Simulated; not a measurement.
# HfN(001) slab, 2 layers: from the cell to its phonons

Wanted: phonon frequencies of HfN(001) slab, 2 layers and what follows from them.

Program: an electronic-structure code. Level of theory: DFT LDA, scalar-relativistic, plane waves, PAW; PAW set soft_1. Results are calculated unless marked as measured.

**1. The starting structure**

The cell holds 4 atoms: 2 Hf and 2 N. Cell: a = 3.196 Å, b = 3.196 Å, c = 15.260 Å, α = 90.0°, β = 90.0°, γ = 90.0°. It derives from HfN. Vacuum lies along c.

**2. Rough relaxation**

The start is far from rest, so a relaxation with loose tolerances brings it close first.

The program solves this slab on a cell height of its own, 28.3 Å, in place of the one typed.

Input file input.yaml:

```yaml
crystal:
  lattice:
    - [2.26, 2.26, 0.0]
    - [-2.26, 2.26, 0.0]
    - [0.0, 0.0, 15.26]
  atoms:
    - { symbol: Hf, position: [0.0, 0.0, 0.42595] }
    - { symbol: Hf, position: [0.5, 0.5, 0.57405] }
    - { symbol: "N", position: [0.5, 0.5, 0.42595] }
    - { symbol: "N", position: [0.0, 0.0, 0.57405] }
  periodic: [true, true, false]
kpoints:
  mp_grid: { grid: [6, 6, 1] }
hamiltonian:
  xc: lda
  pseudopotentials: { kind: paw, paw: { folder: soft_1 }, xc_functional: pbe }
scf:
  occupations: { method: gaussian, width: 0.1 }
output:
  forces: true
  stress: true
  eigenvalues: true
relax:
  adjacent_minimum: "off"
  f_tol: 0.05
  max_steps: 80
  cell: { stress_2d_tol: 0.02 }
```

On the command line:

```bash
dft run input.yaml --threads 4 --pin off --max-ram 16384MiB --backend cpu --events-out ev --progress --plain --runs-dir out
```

Numbers of over 12 decimals in the logs are rounded to 6 here.

The program printed:

```text
[...]
F+E_penalty+E_count = -31708.35875692 eV   max|allowed force component| = 4.167e-3 eV/Å   (the final SCF, on the basis selected at the relaxed cell)
  cell:  # Å, volume = 266.8618 Å³
    - [2.170609, 2.170609, 0.0]
    - [-2.170609, 2.170609, 0.0]
    - [0.0, 0.0, 28.320012]
  atoms:
    - { symbol: Hf, position: [0, 0, 0.232441] }
    - { symbol: Hf, position: [0.5, 0.5, 0.306400] }
    - { symbol: N, position: [0.5, 0.5, 0.226068] }
    - { symbol: N, position: [0, 0, 0.312774] }
[key lines of the parts left out:]
SCF converged after 8 iterations
Free energy (F): -31708.358757 eV
Fermi energy:    -3.249587 eV
P = ½ c Tr σ = 0.0163 N/m
```

Wall time 22 s (4 threads of Arm Neoverse V2, shared host); peak memory 0.61 GiB.

The steps of the relaxation:

```csv
step,energy less that of the first step (eV),largest force component (eV/Å),volume (Å³)
1,0.0000,1.2744,289.29
2,-0.2989,1.4932,261.25
3,-0.4544,0.2961,270.34
4,-0.4756,0.2640,268.77
5,-0.3894,1.0227,264.45
6,-0.4880,0.1111,266.94
7,-0.4894,0.0486,266.84
8,-0.4896,0.0173,267.09
9,-0.4896,0.0006,267.00
10*,-0.4829,0.0010,267.00
11,-0.4830,0.0042,266.86
12*,-0.4829,0.0042,266.86
```

Relaxation steps marked * repeat the geometry before them on a plane-wave basis chosen anew for their cell, so energy and pressure can jump there. Relaxation step 5 was tried and not accepted.

The run keeps the 16 symmetry operations that it works with, so distortions that break them were not tested.

```csv
cell as run,before,after,change
a (Å),3.196,3.070,-4.0 %
b (Å),3.196,3.070,-4.0 %
```

The atoms that moved most (Å, along periodic axes as changes of fractional coordinates times the final cell, across vacuum about the mean position):

| atom | dx | dy | dz | length |
| --- | --- | --- | --- | --- |
| N4 | 0.000 | 0.000 | 0.098 | 0.098 |
| N3 | 0.000 | 0.000 | -0.098 | 0.098 |
| Hf2 | 0.000 | 0.000 | -0.083 | 0.083 |
| Hf1 | 0.000 | 0.000 | 0.083 | 0.083 |

Final coordinates:

```cif
data_structure
_symmetry_space_group_name_H-M 'P 1'
_symmetry_Int_Tables_number 1
_cell_length_a 3.0697
_cell_length_b 3.0697
_cell_length_c 28.3200
_cell_angle_alpha 90.000
_cell_angle_beta 90.000
_cell_angle_gamma 90.000
_cell_volume 266.86
loop_
_atom_site_label
_atom_site_type_symbol
_atom_site_fract_x
_atom_site_fract_y
_atom_site_fract_z
_atom_site_occupancy
Hf1 Hf 0.00000 0.00000 0.23244 1
Hf2 Hf 0.50000 0.50000 0.30640 1
N3 N 0.50000 0.50000 0.22607 1
N4 N 0.00000 0.00000 0.31277 1
```

Numbers from this step:

* gap on the k-mesh: 0 eV
* area per atom: 2.356 Å²

The relaxation ends with a largest force component of 0.0042 eV/Å.

**3. Bringing the structure to rest**

Harmonic phonons are second derivatives at a point where the forces vanish, and they are wanted at zero stress, so atoms and cell are relaxed first.

input.yaml, the sections that differ from step 2:

```yaml
crystal:
  lattice:
    - [2.1706085155, 2.1706085155, 0.0]
    - [-2.1706085155, 2.1706085155, 0.0]
    - [0.0, 0.0, 28.320012]
  atoms:
    - { symbol: Hf, position: [0.0, 0.0, 0.232441186] }
    - { symbol: Hf, position: [0.5, 0.5, 0.3064003936] }
    - { symbol: "N", position: [0.5, 0.5, 0.2260679155] }
    - { symbol: "N", position: [0.0, 0.0, 0.3127736641] }
  periodic: [true, true, false]
kpoints:
  mp_grid: { grid: [14, 14, 1] }
relax:
  adjacent_minimum: "off"
  f_tol: 0.005
  max_steps: 80
  cell: { stress_2d_tol: 0.02 }
# hamiltonian, scf, output: as in step 2
```

The program printed:

```text
[...]
Crystal: 4 atoms, lattice volume = 266.862 Å³
Basis set: ecut = 420 eV, 5239 PW (Γ)
Bands: 38, of which v1, the nominal top of the filled ones, is band 31 counted from 1 (30 counted from 0)
Symmetry: 16 space group operations
[...]
k-points: 36 of 196
[...]
--- Relaxed structure (8 steps of the walk, 6 accepted, 1 SCFs on fresh bases) ---
[...]
cell:  # Å, volume = 268.3618 Å³
    - [2.176700, 2.176700, 0.0]
    - [-2.176700, 2.176700, 0.0]
    - [0.0, 0.0, 28.320012]
  atoms:
    - { symbol: Hf, position: [0, 0, 0.231595] }
    - { symbol: Hf, position: [0.5, 0.5, 0.307246] }
    - { symbol: N, position: [0.5, 0.5, 0.228793] }
    - { symbol: N, position: [0, 0, 0.310049] }
[key lines of the parts left out:]
SCF converged after 8 iterations
Free energy (F): -31708.362584 eV
Fermi energy:    -3.322918 eV
P = ½ c Tr σ = 0.0149 N/m
```

The job ended after 54 s (4 threads; peak memory 0.74 GiB).

Relaxation path:

| step | energy less that of the first step (eV) | largest force component (eV/Å) | volume (Å³) |
| --- | --- | --- | --- |
| 1 | 0.0000 | 0.2624 | 266.86 |
| 2 | -0.0123 | 0.1892 | 268.11 |
| 3 | 0.0146 | 0.6318 | 268.29 |
| 4 | -0.0210 | 0.0772 | 268.24 |
| 5 | -0.0200 | 0.1137 | 268.55 |
| 6 | -0.0223 | 0.0087 | 268.22 |
| 7 | -0.0222 | 0.0023 | 268.50 |
| 8 | -0.0222 | 0.0001 | 268.36 |
| 9* | -0.0231 | 0.0000 | 268.36 |

Relaxation steps marked * repeat the geometry before them on a plane-wave basis chosen anew for their cell, so energy and pressure can jump there. Relaxation steps 3, 5 were tried and not accepted.

Forces are held to the 16 operations that the run works with; a distortion that breaks them can't arise in this run.

```csv
cell as run,before,after,change
a (Å),3.070,3.078,+0.3 %
b (Å),3.070,3.078,+0.3 %
```

The atoms that moved most (Å, along periodic axes as changes of fractional coordinates times the final cell, across vacuum about the mean position):

```csv
atom,dx,dy,dz,length
N3,0.000,0.000,0.077,0.077
N4,0.000,0.000,-0.077,0.077
Hf1,0.000,0.000,-0.024,0.024
Hf2,0.000,0.000,0.024,0.024
```

Final coordinates:

```
Hf N
1.0
     2.17670    2.17670    0.00000
    -2.17670    2.17670    0.00000
     0.00000    0.00000   28.32001
Hf N
2 2
Direct
  0.00000 0.00000 0.23160
  0.50000 0.50000 0.30725
  0.50000 0.50000 0.22879
  0.00000 0.00000 0.31005
```

This step gave:

```
area per atom : 2.369 Å²
```

The relaxation ends with a largest force component of 2.7e-5 eV/Å.

**4. Tight relaxation**

Phonons need a cell at rest on their own settings, so the relaxation is repeated with tight tolerances on forces and stress on the k mesh and occupations of the first response run.

Input file input.yaml:

```yaml
crystal:
  lattice:
    - [2.1767003743, 2.1767003743, 0.0]
    - [-2.1767003743, 2.1767003743, 0.0]
    - [0.0, 0.0, 28.320012]
  atoms:
    - { symbol: Hf, position: [0.0, 0.0, 0.2315953541] }
    - { symbol: Hf, position: [0.5, 0.5, 0.3072462255] }
    - { symbol: "N", position: [0.5, 0.5, 0.2287928886] }
    - { symbol: "N", position: [0.0, 0.0, 0.310048691] }
  periodic: [true, true, false]
kpoints:
  mp_grid: { grid: [16, 16, 1] }
hamiltonian:
  xc: lda
  pseudopotentials: { kind: paw, paw: { folder: soft_1 }, xc_functional: pbe }
scf:
  occupations: { method: methfessel_paxton, width: 0.2 }
output:
  forces: true
  stress: true
  eigenvalues: true
  write_density: true
  write_potential: true
  elf: true
  volumetric_format: npy
relax:
  adjacent_minimum: "off"
  f_tol: 0.001
  max_steps: 60
  cell: { stress_2d_tol: 0.002 }
```

The program printed:

```text
[...]
Crystal: 4 atoms, lattice volume = 268.362 Å³
Basis set: ecut = 420 eV, 5279 PW (Γ)
Bands: 38, of which v1, the nominal top of the filled ones, is band 31 counted from 1 (30 counted from 0)
Symmetry: 16 space group operations
[...]
k-points: 45 of 256
[...]
--- Relaxed structure (7 steps of the walk, 5 accepted, 2 SCFs on fresh bases) ---
[...]
cell:  # Å, volume = 267.9715 Å³
    - [2.175117, 2.175117, 0.0]
    - [-2.175117, 2.175117, 0.0]
    - [0.0, 0.0, 28.320012]
  atoms:
    - { symbol: Hf, position: [0, 0, 0.231629] }
    - { symbol: Hf, position: [0.500000, 0.500000, 0.307212] }
    - { symbol: N, position: [0.500000, 0.500000, 0.228377] }
    - { symbol: N, position: [0, 0, 0.310465] }
[key lines of the parts left out:]
SCF converged after 14 iterations
Free energy (F): -31708.356670 eV
Fermi energy:    -3.303235 eV
P = ½ c Tr σ = -0.0002 N/m
```

The job ended after 74 s (4 threads; peak memory 0.79 GiB).

Relaxation path:

| step | energy less that of the first step (eV) | largest force component (eV/Å) | volume (Å³) |
| --- | --- | --- | --- |
| 1 | 0.0000 | 0.0630 | 268.36 |
| 2 | -0.0007 | 0.0334 | 268.12 |
| 3 | -0.0003 | 0.0836 | 268.09 |
| 4 | -0.0010 | 0.0024 | 267.95 |
| 5 | -0.0010 | 0.0013 | 268.03 |
| 6 | -0.0010 | 0.0001 | 267.98 |
| 7* | -0.0008 | 0.0001 | 267.98 |
| 8 | -0.0008 | 0.0000 | 267.97 |
| 9* | -0.0008 | 0.0000 | 267.97 |

Relaxation steps marked * repeat the geometry before them on a plane-wave basis chosen anew for their cell, so energy and pressure can jump there. Relaxation steps 3, 5 were tried and not accepted.

The run keeps the 16 symmetry operations that it works with, so distortions that break them were not tested.

```
cell as run  before  after  change
      a (Å)   3.078  3.076  -0.1 %
      b (Å)   3.078  3.076  -0.1 %
```

The atoms that moved most (Å, along periodic axes as changes of fractional coordinates times the final cell, across vacuum about the mean position):

| atom | dx | dy | dz | length |
| --- | --- | --- | --- | --- |
| N3 | 0.000 | 0.000 | -0.012 | 0.012 |
| N4 | 0.000 | 0.000 | 0.012 | 0.012 |

The relaxed structure:

```xyz
4
Lattice="2.1751 2.1751 0.0000 -2.1751 2.1751 0.0000 0.0000 0.0000 28.3200" Properties=species:S:1:pos:R:3
Hf    0.0000    0.0000    6.5597
Hf    0.0000    2.1751    8.7003
N     0.0000    2.1751    6.4676
N     0.0000    0.0000    8.7924
```

Numbers from this step:

| Item | Value |
| --- | --- |
| area per atom | 2.366 Å² |

Electrostatic potential energy in the ac plane at fractional y = 0.000, with atoms of Hf and N within 0.2 Å of it. With pseudopotentials it is smooth inside the atoms' cores, unlike the true potential.

Ten even steps from '0' (-31 eV) to '9' (0 eV), each cell a mean:
```
9999999999999999
9999999999999999
9999999999999999
9999999999999999
9999999999999999
9999999999999999
9999999999999999
9999999999999999
9999999999999999
9999999999999999
9999999999999999
9999999999999999
9999999999999999
9999999999999999
9999999999999999
8899999999999998
0003788888887300
3345678888876543
1000146888641000
6667889999988766
9999999999999999
9999999999999999
9999999999999999
9999999999999999
```
Columns run along a (3.1 Å; values clipped at the 3rd and 97th percentile), rows up along c (28.3 Å). Atoms in or near the plane, at fractional coordinates: Hf at (0.00, 0.23), N at (0.00, 0.31).

Valence density in the ac plane at fractional y = 0.000, with atoms of Hf and N within 0.2 Å of it. It is the smooth field of the valence electrons, not physical close to the nuclei.

Ten steps, logarithmic in the rise over the least value, from '_' (0 e/Å³) to '@' (32 e/Å³), each cell a mean:
```
________________________________
________________________________
________________________________
________________________________
________________________________
________________________________
________________________________
________________________________
________________________________
________________________________
________________________________
________________________________
________________________________
________________________________
________________________________
........__________________......
======--::..............::--====
++==--::......______......::--==
@@@@##++--::..........::--++##@@
......______________________....
________________________________
________________________________
________________________________
________________________________
```
Columns run along a (3.1 Å), rows up along c (28.3 Å). Atoms in or near the plane, at fractional coordinates: Hf at (0.00, 0.23), N at (0.00, 0.31).

ELF in the ac plane at fractional y = 0.000, with atoms of Hf and N within 0.2 Å of it. It is the smooth field of the valence electrons, not physical close to the nuclei.

Values, 24 rows by 16 columns, each cell a mean:
```
0.00 0.00 0.00 0.00 0.00 0.00 0.00 0.00 0.00 0.00 0.00 0.00 0.00 0.00 0.00 0.00
0.00 0.00 0.00 0.00 0.00 0.00 0.00 0.00 0.00 0.00 0.00 0.00 0.00 0.00 0.00 0.00
0.00 0.00 0.00 0.00 0.00 0.00 0.00 0.00 0.00 0.00 0.00 0.00 0.00 0.00 0.00 0.00
0.00 0.00 0.00 0.00 0.00 0.00 0.00 0.00 0.00 0.00 0.00 0.00 0.00 0.00 0.00 0.00
0.00 0.00 0.00 0.00 0.00 0.00 0.00 0.00 0.00 0.00 0.00 0.00 0.00 0.00 0.00 0.00
0.00 0.00 0.00 0.00 0.00 0.00 0.00 0.00 0.00 0.00 0.00 0.00 0.00 0.00 0.00 0.00
0.00 0.00 0.00 0.00 0.00 0.00 0.00 0.00 0.00 0.00 0.00 0.00 0.00 0.00 0.00 0.00
0.00 0.00 0.00 0.00 0.00 0.00 0.00 0.00 0.00 0.00 0.00 0.00 0.00 0.00 0.00 0.00
0.00 0.00 0.00 0.00 0.00 0.00 0.00 0.00 0.00 0.00 0.00 0.00 0.00 0.00 0.00 0.00
0.00 0.00 0.00 0.00 0.00 0.00 0.00 0.00 0.00 0.00 0.00 0.00 0.00 0.00 0.00 0.00
0.00 0.00 0.00 0.00 0.00 0.00 0.00 0.00 0.00 0.00 0.00 0.00 0.00 0.00 0.00 0.00
0.00 0.00 0.00 0.00 0.00 0.00 0.00 0.00 0.00 0.00 0.00 0.00 0.00 0.00 0.00 0.00
0.00 0.00 0.00 0.00 0.00 0.00 0.01 0.01 0.01 0.01 0.01 0.00 0.00 0.00 0.00 0.00
0.02 0.02 0.02 0.03 0.03 0.03 0.04 0.04 0.04 0.04 0.04 0.03 0.03 0.03 0.02 0.02
0.05 0.05 0.05 0.06 0.07 0.07 0.08 0.09 0.10 0.09 0.08 0.07 0.07 0.06 0.05 0.05
0.50 0.50 0.49 0.46 0.41 0.33 0.25 0.20 0.18 0.20 0.25 0.33 0.41 0.46 0.49 0.50
0.36 0.48 0.71 0.81 0.76 0.59 0.37 0.21 0.17 0.21 0.37 0.59 0.76 0.81 0.71 0.48
0.52 0.51 0.47 0.40 0.30 0.23 0.22 0.23 0.25 0.23 0.22 0.23 0.30 0.40 0.47 0.51
0.83 0.82 0.79 0.69 0.48 0.22 0.12 0.14 0.18 0.14 0.12 0.22 0.48 0.69 0.79 0.82
0.19 0.18 0.15 0.11 0.09 0.09 0.12 0.16 0.17 0.16 0.12 0.09 0.09 0.11 0.15 0.18
0.07 0.07 0.07 0.08 0.08 0.08 0.09 0.09 0.09 0.09 0.09 0.08 0.08 0.08 0.07 0.07
0.05 0.05 0.04 0.04 0.04 0.04 0.04 0.04 0.04 0.04 0.04 0.04 0.04 0.04 0.04 0.05
0.00 0.00 0.00 0.00 0.00 0.00 0.00 0.00 0.00 0.00 0.00 0.00 0.00 0.00 0.00 0.00
0.00 0.00 0.00 0.00 0.00 0.00 0.00 0.00 0.00 0.00 0.00 0.00 0.00 0.00 0.00 0.00
```
Columns run along a (3.1 Å), rows up along c (28.3 Å). Atoms in or near the plane, at fractional coordinates: Hf at (0.00, 0.23), N at (0.00, 0.31).

The largest force component left is 0.017 meV/Å, within the tolerances set.

**5. Modes at Γ**

The zone centre comes first: it holds the modes that light can see, as far as symmetry allows. No field response is asked, since the mesh shows no gap.

input.yaml, the sections that differ from step 4:

```yaml
crystal:
  lattice:
    - [2.1751169691, 2.1751169691, 0.0]
    - [-2.1751169691, 2.1751169691, 0.0]
    - [0.0, 0.0, 28.320012]
  atoms:
    - { symbol: Hf, position: [0.0, 0.0, 0.2316292515] }
    - { symbol: Hf, position: [0.5, 0.5, 0.3072123281] }
    - { symbol: "N", position: [0.5, 0.5, 0.2283765845] }
    - { symbol: "N", position: [0.0, 0.0, 0.3104649951] }
  periodic: [true, true, false]
output:
  eigenvalues: true
phonons:
  method: dfpt
# kpoints, hamiltonian, scf: as in step 4
# relax: removed
```

The program printed:

```text
Warning: crystal.symmetry: narrowed to the stabiliser of the run's FFT grids — unitary ops 16 → 8. A phonons.method: dfpt run fills in the rows of the dynamical matrix that it does not solve by its symmetry operations, which is exact only for operations that map its FFT grids onto themselves: filled in by any other, the frequencies could depend on the order in which like atoms are typed, or, by more than the grids' own error, on where the crystal sits among the grids' points. Excluded: 8 operations. The run can therefore solve more perturbations, solve them on more k-points, or both, and cost more. [rest of the remark cut]
[...]
Crystal: 4 atoms, lattice volume = 267.972 Å³
Basis set: ecut = 420 eV, 5239 PW (Γ), exchange–correlation on 48×48×384 points (8 copies of the dense FFT grid, shifted against one another)
Bands: 38, of which v1, the nominal top of the filled ones, is band 31 counted from 1 (30 counted from 0)
Symmetry: 16 space group operations
k-points: 73 of 256 (irreducible under 2 space group operations, time reversal used)
[...]
SCF iter   1: F=—  HF=-31714.523113 eV  |F-HF|=—  |Δ(HF+E_count)|=         —  Δρ=6.92e-2  dr2=2.16e1  ethr=3.10e-3  ⟨swp⟩=10.1  Hψ=17769  notcnv=0
[...]
SCF iter  15: F=-31708.356654 eV  HF=-31708.356654 eV  |F-HF|=3.64e-12  |Δ(HF+E_count)|=  2.04e-10  S|Δr|=    0.00e0  Δρ=2.12e-8  dr2=1.19e-12  ethr=1.00e-12  ⟨swp⟩=27.4  Hψ=31961  notcnv=0
SCF 1 converged in 15 iterations: F = -31708.356654 eV  dr2 = 1.19e-12
[...]
DFPT response loops at Γ: preconditioner auto → none (partly filled bands, converged f_vac=0.777); β = 0.50; Broyden in place of MSR1
SCF converged after 15 iterations
[...]
Free energy (F): -31708.356654 eV
[...]
Internal energy: -31708.356282 eV  (E = F + TS)
E sigma→0 (E₀):  -31708.356561 eV
Entropy (-TS):   -0.000372 eV (-0.093 meV/atom)
Fermi energy:    -3.303317 eV
[...]
--- Band table (eV; the first three rows and the last of 73) ---
  k-point 0: bands = [... 27 lower, -6.0291, -6.0291, -5.8511, -5.8511, -4.4698, -3.9058, -1.9383 (-1.9383°), -1.9383 (-1.9383°), ... 3 higher]
  k-point 1: bands = [... 27 lower, -6.2217, -6.2061, -6.0669, -5.6269, -4.1627, -3.8553, -2.1110, -1.9013 (-1.9013°), ... 3 higher]
  k-point 2: bands = [... 27 lower, -6.9406, -6.6579, -6.5922, -4.9973, -3.7145, -3.5451, -2.2518, -1.7873, ... 3 higher]
  k-point 72: bands = [... 27 lower, -7.1020, -7.0316, -7.0316, -5.2838, -5.2838, -0.3002, -0.3002, 0.4497, ... 3 higher]
  ° read free of the cell's end (the report's vacuum.weakly_bound_levels)
--- Phonons (Γ-DFPT): 8 representative perturbations + reference, on 73 of 256 k-points (Σ response iterations 38) ---
  ASR residual: 2.050e-5 → 0.000e0 eV/Å²; symmetrization residual: 1.450e-5 eV/Å²
  The last average, over the group as it would stand without the narrowing to the FFT grids, took up to 1.467e-6 eV/Å² of the zone centre's force constants
  ASR residual per site (eV/Å²): 1.43e-5 1.13e-5 7.85e-6 2.05e-5
  Γ frequencies (cm⁻¹): 0.00 0.00 0.00 112.41 112.41 155.70 335.03 442.26 547.85 547.85 566.17 566.17
  non-analytic LO–TO correction: not included (Born effective charges unavailable; polar crystals: no LO–TO splitting at Γ)
```

Run time: 2.8 min. Hardware: 4 threads; peak memory 2.2 GiB; 11 min of CPU time.

This step gave:

```yaml
sum_rule_residual_before_enforcement: 2.05e-5 eV/Å²
point_group: 4/mmm
highest_optical_mode_at_the_zone_centre_no_lo_to_term: 566.2 cm⁻¹
lowest_optical_zone_centre_mode: 112.4 cm⁻¹
```

Patterns of degenerate modes are one choice out of their space. Modes at Γ, with each element's share of the kinetic energy:

| mode | frequency (cm⁻¹) | symmetry | Hf % | N % |
| --- | --- | --- | --- | --- |
| 1 | 0.0 | acoustic | 93 | 7 |
| 2 | 0.0 | acoustic | 93 | 7 |
| 3 | 0.0 | acoustic | 93 | 7 |
| 4 | 112.4 | Eg | 95 | 5 |
| 5 | 112.4 | Eg | 95 | 5 |
| 6 | 155.7 | A1g | 99 | 1 |
| 7 | 335.0 | A1g | 1 | 99 |
| 8 | 442.3 | A2u | 7 | 93 |
| 9 | 547.9 | Eg | 5 | 95 |
| 10 | 547.9 | Eg | 5 | 95 |
| 11 | 566.2 | Eu | 7 | 93 |
| 12 | 566.2 | Eu | 7 | 93 |

Displacements in mode 5 (112.4 cm⁻¹), the largest set to 1:
```
Hf1  0.43 -1.00  0.00
Hf2 -0.43  1.00  0.00
N3   0.34 -0.78  0.00
N4  -0.34  0.78  0.00
```

Displacements in mode 10 (547.9 cm⁻¹), the largest set to 1:
```
Hf1  0.06  0.00  0.00
Hf2 -0.06  0.00  0.00
N3  -1.00  0.00  0.00
N4   1.00  0.00  0.00
```

Before it was imposed, the acoustic sum rule was missed by 2.1e-5 eV/Å². Small misses are needed for a sound result but don't prove that mesh and cutoff are converged. The lowest optical mode is real, 112 cm⁻¹.

(Part 1 of 2 ends here.)

[Logs are printed without paths, hosts, clocks, repeated set-up lines and the standing remarks that a program may print on its own settings, such as how far it seeks lower states.]

[Hosts, paths, dates, database ids (printed as entryN), source tags and the programs' standing remarks are cut or masked in the printed files.]
